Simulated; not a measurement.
Two G0W0 runs on SnS2/SnS2 (1T bilayer).

The cell holds 6 atoms: 2 Sn and 4 S. Cell: a = 3.625 Å, b = 3.625 Å, c = 40.700 Å, α = 90.0°, β = 90.0°, γ = 120.0°. Regions: layer 1 (SnS2), 3 atoms (1 Sn and 2 S); layer 2 (SnS2), 3 atoms (1 Sn and 2 S). Vacuum lies along c.

```xyz
6
Lattice="3.6254 0.0000 0.0000 -1.8127 3.1397 0.0000 0.0000 0.0000 40.7000" Properties=species:S:1:pos:R:3
Sn    0.0000    0.0000   17.4391
S     0.0000    2.0931   18.9051
S     1.8127    1.0466   15.9764
Sn    0.0000    2.0931   23.2609
S     1.8127    1.0466   24.7236
S     0.0000    0.0000   21.7949
```

The structure was relaxed with LDA. The runs that relaxed it are not among those shown.

The first (start LDA, 6×6×1 mesh, 683 empty bands, screening to 75 eV, PAW set soft_1 files; 4 threads of Arm Neoverse V1, shared host) gave, on its mesh: starting gap 1.18 eV, G0W0 gap 2.33 eV, mean of 1 + 4πα/V (set by the cell height) 2.58, 10 min.

The second gave: starting gap 1.18 eV, G0W0 gap 2.30 eV, mean of 1 + 4πα/V (set by the cell height) 2.61, 1.8 min.

What was changed in the input? Choose among start, files, mesh, bands and cutoff, frequency model or another key.

Changed: empty bands from 683 to 276 and screening cutoff (eV) from 75.0 to 41. The starting gap stayed, which rules out the functional and points to the GW step. Other changes could give like numbers; this is the one that was made.

Limits: not at the basis limit; coarse mesh for a sheet; no spin-orbit coupling.

[Paths, hosts, dates, memory and timing lines, banners, echoed tables and standing remarks are left out of the program output.]

[Logs are printed without paths, hosts, clocks, repeated set-up lines and the standing remarks that a program may print on its own settings, such as how far it seeks lower states.]

[Runs of the session that timed out or met a known fault of the program may be left out.]

[Cells called generated may have been cut or substituted from an entry of the Crystallography Open Database or the Materials Project.]

[Hosts, paths, dates, database ids (printed as entryN), source tags and the programs' standing remarks are cut or masked in the printed files.]
